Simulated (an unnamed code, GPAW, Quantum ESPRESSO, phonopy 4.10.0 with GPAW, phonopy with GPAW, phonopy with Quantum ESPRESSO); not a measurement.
# CsH3Pb (Pm-3m): frozen phonons in the unit cell, part 2 of 2

Is this structure of CsH3Pb (Pm-3m) stable at the zone centre, and do the programs agree?

Quantum ESPRESSO 7.5; DFT PBE, scalar-relativistic, plane waves, JTH PAW pseudopotentials (first level; the others are named where they enter).

So far, highest optical zone-centre mode (no LO-TO term) (cm⁻¹): step 5 (force constants by phonopy, Quantum ESPRESSO PBE (own cell)) 426.

The structure was built from a prototype and need not be the compound's stable phase.

## (7) Displaced cells, GPAW PBE (own cell)

Level of this step: DFT PBE, scalar-relativistic, plane waves, GPAW PAW setups (GPAW).

File forces.py:

```python
import os
import numpy as np
from ase.io import read, write
from gpaw import GPAW, PW, FermiDirac
from glob import glob
from ase.parallel import parprint, world

def calculator(label):
    return GPAW(mode=PW(650), xc='PBE', kpts={'size': (6, 6, 6), 'gamma': True}, occupations=FermiDirac(0.01),
                convergence={'forces': 1e-4, 'density': 1e-7}, maxiter=200, txt=label + '.txt')

forces = []
for name in sorted(glob('POSCAR-*')):
    atoms = read(name, format='vasp')
    atoms.calc = calculator(name.replace('POSCAR', 'disp'))
    forces.append(atoms.get_forces())
    parprint(name, 'energy', round(atoms.get_potential_energy(), 6), 'eV  largest force', round(float(abs(forces[-1]).max()), 5), 'eV/A', flush=True)
if world.rank == 0:
    np.save('forces.npy', np.array(forces))
```

File POSCAR:

```
Cs Pb H 
 1.0000000000000000
     4.7088664000000007    0.0000000000000000    0.0000000000000000
     0.0000000000000000    4.7088664000000007    0.0000000000000000
     0.0000000000000000    0.0000000000000000    4.7088664000000007
 Cs  Pb  H  
   1   1   3
Direct
  0.0000000000000000  0.0000000000000000  0.0000000000000000
  0.5000000000000000  0.5000000000000000  0.5000000000000000
  0.5000000000000000  0.5000000000000000  0.0000000000000000
  0.5000000000000000  0.0000000000000000  0.5000000000000000
  0.0000000000000000  0.5000000000000000  0.5000000000000000
```

File displace.py:

```python
import phonopy
from phonopy.interface.calculator import read_crystal_structure, write_supercells_with_displacements

cell, info = read_crystal_structure('POSCAR', interface_mode='vasp')
ph = phonopy.Phonopy(cell, supercell_matrix=[1, 1, 1], primitive_matrix='P')
ph.generate_displacements(distance=0.02)
write_supercells_with_displacements('vasp', ph.supercell, ph.supercells_with_displacements)
ph.save('phonopy_disp.yaml')
print(len(ph.supercells_with_displacements), 'displaced supercells of', len(ph.supercell), 'atoms')
```

The run is started by

```sh
> python displace.py
> mpirun -n 4 gpaw python forces.py
```

The log of the run:

```text
POSCAR-001 energy -14.271919 eV  largest force 0.02165 eV/A
POSCAR-002 energy -14.272038 eV  largest force 0.05158 eV/A
POSCAR-003 energy -14.272518 eV  largest force 0.06254 eV/A
```

Numbers from this step:

```yaml
net_force_left_over_by_displaced_cell: 0, 3.00e-5, 1.00e-5 eV/Å
```

The largest force components lie between 0.022 and 0.063 eV/Å. The forces are taken at 650 eV, well under the cutoff of the relaxation, so they carry a larger basis error.

## (8) Force constants by phonopy, GPAW PBE (own cell)

File phonons.py:

```python
import numpy as np
import phonopy

ph = phonopy.load('phonopy_disp.yaml', produce_fc=False, is_nac=False)
f = np.load('forces.npy')
ph.forces = f - f.mean(axis=1, keepdims=True)
ph.produce_force_constants()
ph.symmetrize_force_constants()
ph.run_qpoints([[0, 0, 0]])
print('THz', np.round(ph.qpoints.frequencies[0], 3))
ph.set_irreps([0, 0, 0], degeneracy_tolerance=0.05)
ph.show_irreps()
```

The run is started by

```sh
> python phonons.py
```

The log of the run:

```text
THz [-33.429 -33.429 -33.429  -0.      0.      0.      1.735   1.735   1.735
  10.087  10.087  10.087  12.707  12.707  12.707]

-------------------------------
  Irreducible representations
-------------------------------
q-point: [0. 0. 0.]
Point group: m-3m
Point group at q-point: m-3m

Original rotation matrices:

     1         2         3         4         5         6
 --------  --------  --------  --------  --------  --------
  1  0  0  -1  0  0   0 -1  0   0  1  0  -1  0  0   1  0  0
  0  1  0   0 -1  0   1  0  0  -1  0  0   0 -1  0   0  1  0
  0  0  1   0  0 -1   0  0  1   0  0 -1   0  0  1   0  0 -1

     7         8         9        10        11        12
 --------  --------  --------  --------  --------  --------
  0  1  0   0 -1  0   1  0  0  -1  0  0   0 -1  0   0  1  0
 -1  0  0   1  0  0   0 -1  0   0  1  0  -1  0  0   1  0  0
  0  0  1   0  0 -1   0  0 -1   0  0  1   0  0 -1   0  0  1

    13        14        15        16        17        18
 --------  --------  --------  --------  --------  --------
 -1  0  0   1  0  0   0  1  0   0 -1  0   0  0  1   0  0 -1
  0  1  0   0 -1  0   1  0  0  -1  0  0   1  0  0  -1  0  0
  0  0 -1   0  0  1   0  0 -1   0  0  1   0  1  0   0 -1  0

    19        20        21        22        23        24
 --------  --------  --------  --------  --------  --------
  0  0  1   0  0 -1   0  0  1   0  0 -1   0  0  1   0  0 -1
  0 -1  0   0  1  0  -1  0  0   1  0  0   0  1  0   0 -1  0
  1  0  0  -1  0  0   0 -1  0   0  1  0  -1  0  0   1  0  0

    25        26        27        28        29        30
 --------  --------  --------  --------  --------  --------
  0  0 -1   0  0  1   0  0 -1   0  0  1   0  0 -1   0  0  1
  1  0  0  -1  0  0   0 -1  0   0  1  0  -1  0  0   1  0  0
  0 -1  0   0  1  0  -1  0  0   1  0  0   0  1  0   0 -1  0

    31        32        33        34        35        36
 --------  --------  --------  --------  --------  --------
  0  0 -1   0  0  1   0  1  0   0 -1  0   1  0  0  -1  0  0
[...]
37        38        39        40        41        42
 --------  --------  --------  --------  --------  --------
[...]
43        44        45        46        47        48
 --------  --------  --------  --------  --------  --------
[...]
Transformation matrix:

 1.000  0.000  0.000
 0.000  1.000  0.000
 0.000  0.000  1.000

Rotation matrices after transformation matrix:

     E         i        C4        S4       C4^2       sgh
 --------  --------  --------  --------  --------  --------
[...]
C4        S4       C4^2       sgh       C2        sgd
 --------  --------  --------  --------  --------  --------
[...]
C4^2       sgh       C2        sgd       C3        S6
 --------  --------  --------  --------  --------  --------
[...]
C2        sgd       C3        S6        C4        S4
 --------  --------  --------  --------  --------  --------
[...]
C3        S6        C2        sgd       C3        S6
 --------  --------  --------  --------  --------  --------
[...]
C4        S4        C3        S6        C4        S4
 --------  --------  --------  --------  --------  --------
[...]
0  1  0   0 -1  0   0  0  1   0  0 -1   0  0  1   0  0 -1
  1  0  0  -1  0  0   1  0  0  -1  0  0   0 -1  0   0  1  0

    C3        S6        C2        sgd       C3        S6
 --------  --------  --------  --------  --------  --------
  0 -1  0   0  1  0  -1  0  0   1  0  0   0 -1  0   0  1  0
  0  0  1   0  0 -1   0  0  1   0  0 -1   0  0 -1   0  0  1
 -1  0  0   1  0  0   0  1  0   0 -1  0   1  0  0  -1  0  0

    C2        sgd       C3        S6        C4        S4
 --------  --------  --------  --------  --------  --------
 -1  0  0   1  0  0   0  1  0   0 -1  0   1  0  0  -1  0  0
  0  0 -1   0  0  1   0  0 -1   0  0  1   0  0 -1   0  0  1
  0 -1  0   0  1  0  -1  0  0   1  0  0   0  1  0   0 -1  0

Character table:

  1 ( -33.429): T1u
    ( 3,   0.0) ( 3, 180.0) ( 1,   0.0) ( 1, 180.0) ( 1, 180.0) ( 1,   0.0)
    ( 1,   0.0) ( 1, 180.0) ( 1, 180.0) ( 1,   0.0) ( 1, 180.0) ( 1,   0.0)
    ( 1, 180.0) ( 1,   0.0) ( 1, 180.0) ( 1,   0.0) ( 0,   0.0) ( 0,   0.0)
    ( 1, 180.0) ( 1,   0.0) ( 0,   0.0) ( 0,   0.0) ( 1,   0.0) ( 1, 180.0)
    ( 0,   0.0) ( 0,   0.0) ( 1, 180.0) ( 1,   0.0) ( 0,   0.0) ( 0,   0.0)
    ( 1,   0.0) ( 1, 180.0) ( 0,   0.0) ( 0,   0.0) ( 1,   0.0) ( 1, 180.0)
    ( 0,   0.0) ( 0,   0.0) ( 1, 180.0) ( 1,   0.0) ( 0,   0.0) ( 0,   0.0)
    ( 1, 180.0) ( 1,   0.0) ( 0,   0.0) ( 0,   0.0) ( 1,   0.0) ( 1, 180.0)

  4 (  -0.000): T1u
    ( 3,   0.0) ( 3, 180.0) ( 1,   0.0) ( 1, 180.0) ( 1, 180.0) ( 1,   0.0)
    ( 1,   0.0) ( 1, 180.0) ( 1, 180.0) ( 1,   0.0) ( 1, 180.0) ( 1,   0.0)
    ( 1, 180.0) ( 1,   0.0) ( 1, 180.0) ( 1,   0.0) ( 0,   0.0) ( 0,   0.0)
    ( 1, 180.0) ( 1,   0.0) ( 0,   0.0) ( 0,   0.0) ( 1,   0.0) ( 1, 180.0)
    ( 0,   0.0) ( 0,   0.0) ( 1, 180.0) ( 1,   0.0) ( 0,   0.0) ( 0,   0.0)
    ( 1,   0.0) ( 1, 180.0) ( 0,   0.0) ( 0,   0.0) ( 1,   0.0) ( 1, 180.0)
    ( 0,   0.0) ( 0,   0.0) ( 1, 180.0) ( 1,   0.0) ( 0,   0.0) ( 0,   0.0)
    ( 1, 180.0) ( 1,   0.0) ( 0,   0.0) ( 0,   0.0) ( 1,   0.0) ( 1, 180.0)

  7 (   1.735): T1u
[...]
10 (  10.087): T2u
[...]
13 (  12.707): T1u
    ( 3,   0.0) ( 3, 180.0) ( 1,   0.0) ( 1, 180.0) ( 1, 180.0) ( 1,   0.0)
    ( 1,   0.0) ( 1, 180.0) ( 1, 180.0) ( 1,   0.0) ( 1, 180.0) ( 1,   0.0)
    ( 1, 180.0) ( 1,   0.0) ( 1, 180.0) ( 1,   0.0) ( 0,   0.0) ( 0,   0.0)
    ( 1, 180.0) ( 1,   0.0) ( 0,   0.0) ( 0,   0.0) ( 1,   0.0) ( 1, 180.0)
    ( 0,   0.0) ( 0,   0.0) ( 1, 180.0) ( 1,   0.0) ( 0,   0.0) ( 0,   0.0)
    ( 1,   0.0) ( 1, 180.0) ( 0,   0.0) ( 0,   0.0) ( 1,   0.0) ( 1, 180.0)
    ( 0,   0.0) ( 0,   0.0) ( 1, 180.0) ( 1,   0.0) ( 0,   0.0) ( 0,   0.0)
    ( 1, 180.0) ( 1,   0.0) ( 0,   0.0) ( 0,   0.0) ( 1,   0.0) ( 1, 180.0)
```

Numbers from this step:

* highest optical zone-centre mode (no LO-TO term): 423.9 cm⁻¹
* lowest optical zone-centre mode: -1115 cm⁻¹

No LO-TO term; unit eigenvectors of the mass-weighted matrix. The modes at Γ (shares of kinetic energy by element, %) (negative means imaginary):

```tsv
mode	frequency (cm⁻¹)	symmetry	Cs %	Pb %	H %
1	-1115.1	T1u	0	0	100
2	-1115.1	T1u	0	0	100
3	-1115.1	T1u	0	0	100
4	0.0	T1u	39	60	1
5	0.0	T1u	39	60	1
6	0.0	T1u	39	60	1
7	57.9	T1u	61	39	0
8	57.9	T1u	61	39	0
9	57.9	T1u	61	39	0
10	336.5	T2u	0	0	100
11	336.5	T2u	0	0	100
12	336.5	T2u	0	0	100
13	423.9	T1u	0	1	99
14	423.9	T1u	0	1	99
15	423.9	T1u	0	1	99
```

The highest optical mode goes from 426.4 cm⁻¹ in the first level to 423.9 cm⁻¹, in a cell 0.1 % smaller.

## (9) The two compared: Quantum ESPRESSO PBE JTH PAW 40 (own cell) and GPAW PBE 650 (own cell)

Both runs label their modes, so like is set beside like.

Numbers from this step:

* root-mean-square difference: 25.57 cm⁻¹
* largest difference: 50.23 cm⁻¹

Optical modes, paired by symmetry label. Frequencies side by side, by row:

```tsv
q (reciprocal lattice)	mode	Quantum ESPRESSO PBE JTH PAW 40 (own cell) (cm⁻¹)	GPAW PBE 650 (own cell) (cm⁻¹)
0 0 0	1	-1065	-1115
0 0 0	2	-1065	-1115
0 0 0	3	-1065	-1115
0 0 0	7	58.3	57.88
0 0 0	8	58.3	57.88
0 0 0	9	58.3	57.88
0 0 0	10	345.8	336.5
0 0 0	11	345.8	336.5
0 0 0	12	345.8	336.5
0 0 0	13	426.4	423.9
0 0 0	14	426.4	423.9
0 0 0	15	426.4	423.9
```

The largest difference on the solved modes is 50.2 cm⁻¹, 4.7 % of the first level's largest frequency in size, on a mode that goes from 1065i to 1115i cm⁻¹.

## (10) Displaced cells, GPAW PBE dzp

Atomic orbitals (dzp) on a grid make a smaller and less complete basis than plane waves.

This step: DFT PBE, scalar-relativistic, numerical atomic orbitals (dzp), GPAW PAW setups (GPAW 26.7.0).

Changes to forces.py since step 7:

```diff
@@ -3,3 +3,3 @@
 from ase.io import read, write
-from gpaw import GPAW, PW, FermiDirac
+from gpaw import GPAW, FermiDirac
 from glob import glob
@@ -8,4 +8,4 @@
 def calculator(label):
-    return GPAW(mode=PW(650), xc='PBE', kpts={'size': (6, 6, 6), 'gamma': True}, occupations=FermiDirac(0.01),
-                convergence={'forces': 1e-4, 'density': 1e-7}, maxiter=200, txt=label + '.txt')
+    return GPAW(mode='lcao', basis='dzp', h=0.14, xc='PBE', kpts={'size': (6, 6, 6), 'gamma': True},
+                occupations=FermiDirac(0.01), convergence={'density': 1e-7}, maxiter=200, txt=label + '.txt')
```

File POSCAR:

```
Cs Pb H 
 1.0000000000000000
     4.7101686000000011    0.0000000000000000    0.0000000000000000
     0.0000000000000000    4.7101686000000011    0.0000000000000000
     0.0000000000000000    0.0000000000000000    4.7101686000000011
 Cs  Pb  H  
   1   1   3
Direct
  0.0000000000000000  0.0000000000000000  0.0000000000000000
  0.4999999999999999  0.4999999999999999  0.4999999999999999
  0.4999999999999999  0.4999999999999999  0.0000000000000000
  0.4999999999999999  0.0000000000000000  0.4999999999999999
  0.0000000000000000  0.4999999999999999  0.4999999999999999
```

displace.py is that of step 7.

The run is started by

```sh
> python displace.py
> mpirun -n 4 gpaw python forces.py
```

The log of the run:

```text
POSCAR-001 energy -13.754996 eV  largest force 0.03356 eV/A
POSCAR-002 energy -13.755461 eV  largest force 0.04923 eV/A
POSCAR-003 energy -13.75583 eV  largest force 0.06495 eV/A
```

Worked out from the results:

| Item | Value |
| --- | --- |
| net force left over, by displaced cell | 0.01042, 0.01494, 0.00856 eV/Å |

The largest force components lie between 0.034 and 0.065 eV/Å. The forces don't sum to zero: up to 0.015 eV/Å is left over, a ripple of the grid that the frequencies inherit.

## (11) From forces to phonons, GPAW PBE dzp

phonons.py is that of step 8.

The run is started by

```sh
> python phonons.py
```

The log of the run:

```text
THz [-34.048 -34.048 -34.048  -5.245  -5.245  -5.245  -0.      0.      0.
   1.927   1.927   1.927  11.197  11.197  11.197]

-------------------------------
  Irreducible representations
-------------------------------
q-point: [0. 0. 0.]
Point group: m-3m
Point group at q-point: m-3m

Original rotation matrices:

     1         2         3         4         5         6
 --------  --------  --------  --------  --------  --------
  1  0  0  -1  0  0   0 -1  0   0  1  0  -1  0  0   1  0  0
  0  1  0   0 -1  0   1  0  0  -1  0  0   0 -1  0   0  1  0
  0  0  1   0  0 -1   0  0  1   0  0 -1   0  0  1   0  0 -1

     7         8         9        10        11        12
 --------  --------  --------  --------  --------  --------
[...]
13        14        15        16        17        18
 --------  --------  --------  --------  --------  --------
[...]
37        38        39        40        41        42
[...]
43        44        45        46        47        48
[...]
Transformation matrix:

 1.000  0.000  0.000
[...]
C2        sgd       C3        S6        C4        S4
[...]
C3        S6        C2        sgd       C3        S6
[...]
C4        S4        C3        S6        C4        S4
[...]
C3        S6        C2        sgd       C3        S6
 --------  --------  --------  --------  --------  --------
[...]
C2        sgd       C3        S6        C4        S4
 --------  --------  --------  --------  --------  --------
[...]
0  0 -1   0  0  1   0  0 -1   0  0  1   0  0 -1   0  0  1
  0 -1  0   0  1  0  -1  0  0   1  0  0   0  1  0   0 -1  0

Character table:

  1 ( -34.048): T1u
    ( 3,   0.0) ( 3, 180.0) ( 1,   0.0) ( 1, 180.0) ( 1, 180.0) ( 1,   0.0)
    ( 1,   0.0) ( 1, 180.0) ( 1, 180.0) ( 1,   0.0) ( 1, 180.0) ( 1,   0.0)
    ( 1, 180.0) ( 1,   0.0) ( 1, 180.0) ( 1,   0.0) ( 0,   0.0) ( 0,   0.0)
[...]
4 (  -5.245): T2u
[...]
7 (  -0.000): T1u
[...]
10 (   1.927): T1u
[...]
13 (  11.197): T1u
[...]
( 0,   0.0) ( 0,   0.0) ( 1, 180.0) ( 1,   0.0) ( 0,   0.0) ( 0,   0.0)
    ( 1, 180.0) ( 1,   0.0) ( 0,   0.0) ( 0,   0.0) ( 1,   0.0) ( 1, 180.0)
```

Worked out from the results:

```yaml
highest_optical_zone_centre_mode_no_lo_to_term: 373.5 cm⁻¹
lowest_optical_zone_centre_mode: -1136 cm⁻¹
```

No LO-TO term; unit eigenvectors of the mass-weighted matrix. Modes at Γ, with each element's share of the kinetic energy (negative means imaginary):

```tsv
mode	frequency (cm⁻¹)	symmetry	Cs %	Pb %	H %
1	-1135.7	T1u	0	0	100
2	-1135.7	T1u	0	0	100
3	-1135.7	T1u	0	0	100
4	-175.0	T2u	0	0	100
5	-175.0	T2u	0	0	100
6	-175.0	T2u	0	0	100
7	0.0	T1u	39	60	1
8	0.0	T1u	39	60	1
9	0.0	T1u	39	60	1
10	64.3	T1u	61	39	0
11	64.3	T1u	61	39	0
12	64.3	T1u	61	39	0
13	373.5	T1u	0	0	99
14	373.5	T1u	0	0	99
15	373.5	T1u	0	0	99
```

Displacements in mode 2 (-1135.7 cm⁻¹), the largest set to 1:
```
Cs1  0.00  0.00  0.00
Pb2  0.00  0.00  0.00
H3  -0.16  0.00  0.00
H4  -0.16  0.00  0.00
H5   1.00  0.00  0.00
```

Displacements in mode 11 (64.3 cm⁻¹), the largest set to 1:
```
Cs1  0.00 -0.30  1.00
Pb2  0.00  0.19 -0.64
H3   0.00 -0.02 -0.27
H4   0.00  0.08  0.06
H5   0.00 -0.02  0.06
```

The highest optical mode goes from 426 cm⁻¹ in the first level to 373 cm⁻¹ in the same cell.

## (12) The two compared: Quantum ESPRESSO PBE JTH PAW 40 (own cell) and GPAW PBE dzp

Worked out from the results:

```
root-mean-square difference : 264.1 cm⁻¹
largest difference          : 520.7 cm⁻¹
```

Optical modes, paired by symmetry label. Frequencies side by side, by row:

```tsv
q (reciprocal lattice)	mode	Quantum ESPRESSO PBE JTH PAW 40 (own cell) (cm⁻¹)	GPAW PBE dzp (cm⁻¹)
0 0 0	1	-1065	-1136
0 0 0	2	-1065	-1136
0 0 0	3	-1065	-1136
0 0 0	7	58.3	64.28
0 0 0	8	58.3	64.28
0 0 0	9	58.3	64.28
0 0 0	10	345.8	-175
0 0 0	11	345.8	-175
0 0 0	12	345.8	-175
0 0 0	13	426.4	373.5
0 0 0	14	426.4	373.5
0 0 0	15	426.4	373.5
```

The largest difference on the solved modes is 520.7 cm⁻¹, 49 % of the first level's largest frequency in size, on a mode that goes from 346 to 175i cm⁻¹.

## (13) The ladder

Results are set side by side.

Optical modes at the zone centre, no LO-TO term. Levels:

```tsv
level	volume (Å³/atom)	highest (cm⁻¹)	median (cm⁻¹)	lowest optical (cm⁻¹)	imaginary modes
Quantum ESPRESSO PBE JTH PAW 40 (own cell)	20.9	426.4	202	-1065	3
GPAW PBE 650 (own cell)	20.88	423.9	197.2	-1115	3
GPAW PBE dzp	20.9	373.5	-55.3	-1136	6
```

The highest mode spans 373.5 to 426.4 cm⁻¹ over the rows.

## (14) Summary of results

| Quantity | Value |
| --- | --- |
| space group after relaxation | Pm-3m |
| highest and lowest optical mode, Quantum ESPRESSO PBE JTH PAW 40 (own cell) | 426 and -1065 cm⁻¹ |
| highest and lowest optical mode, GPAW PBE 650 (own cell) | 424 and -1115 cm⁻¹ |
| highest and lowest optical mode, GPAW PBE dzp | 374 and -1136 cm⁻¹ |
| highest optical zone-centre mode (no LO-TO term) (first level) | 426.4 cm⁻¹ |

**Reading.** With Quantum ESPRESSO PBE the optical modes of CsH3Pb at the zone centre run from 1065i to 426 cm⁻¹, so the structure is a saddle point at this level. Without the LO-TO term the highest polar mode is the transverse one. In the first level's cell, GPAW PBE dzp misses Quantum ESPRESSO PBE JTH PAW 40 by 25 % of its largest frequency in size (root mean square). Each in its own relaxed cell, GPAW PBE 650 misses Quantum ESPRESSO PBE JTH PAW 40 by 2.4 % of its largest frequency in size (root mean square). GPAW PBE 650 (own cell) and GPAW PBE dzp stand 24 % apart by the same measure. Imaginary modes count as negative numbers here; near zero a small change of the force constants moves a frequency far, so these shares overstate differences in soft modes and another measure could rank the levels otherwise. The forces of GPAW PBE dzp don't sum to zero, a ripple of the grid, which takes part in the differences above. Every level has imaginary modes at the zone centre, so this structure is a saddle point. No LO-TO term was added to the displaced-cell results, so polar modes near Γ lack their splitting. These are harmonic frequencies at zero temperature: anharmonic shifts and linewidths and thermal expansion are left out. Spin-orbit coupling is left out, which can matter for the heavy elements here. The structure is a hypothetical one, built on a prototype.

[Host names and launcher messages were left out of these logs when they were recorded.]

[Logs are printed without paths, hosts, clocks, repeated set-up lines and the standing remarks that a program may print on its own settings, such as how far it seeks lower states.]

[Hosts, paths, dates, database ids (printed as entryN), source tags and the programs' standing remarks are cut or masked in the printed files.]
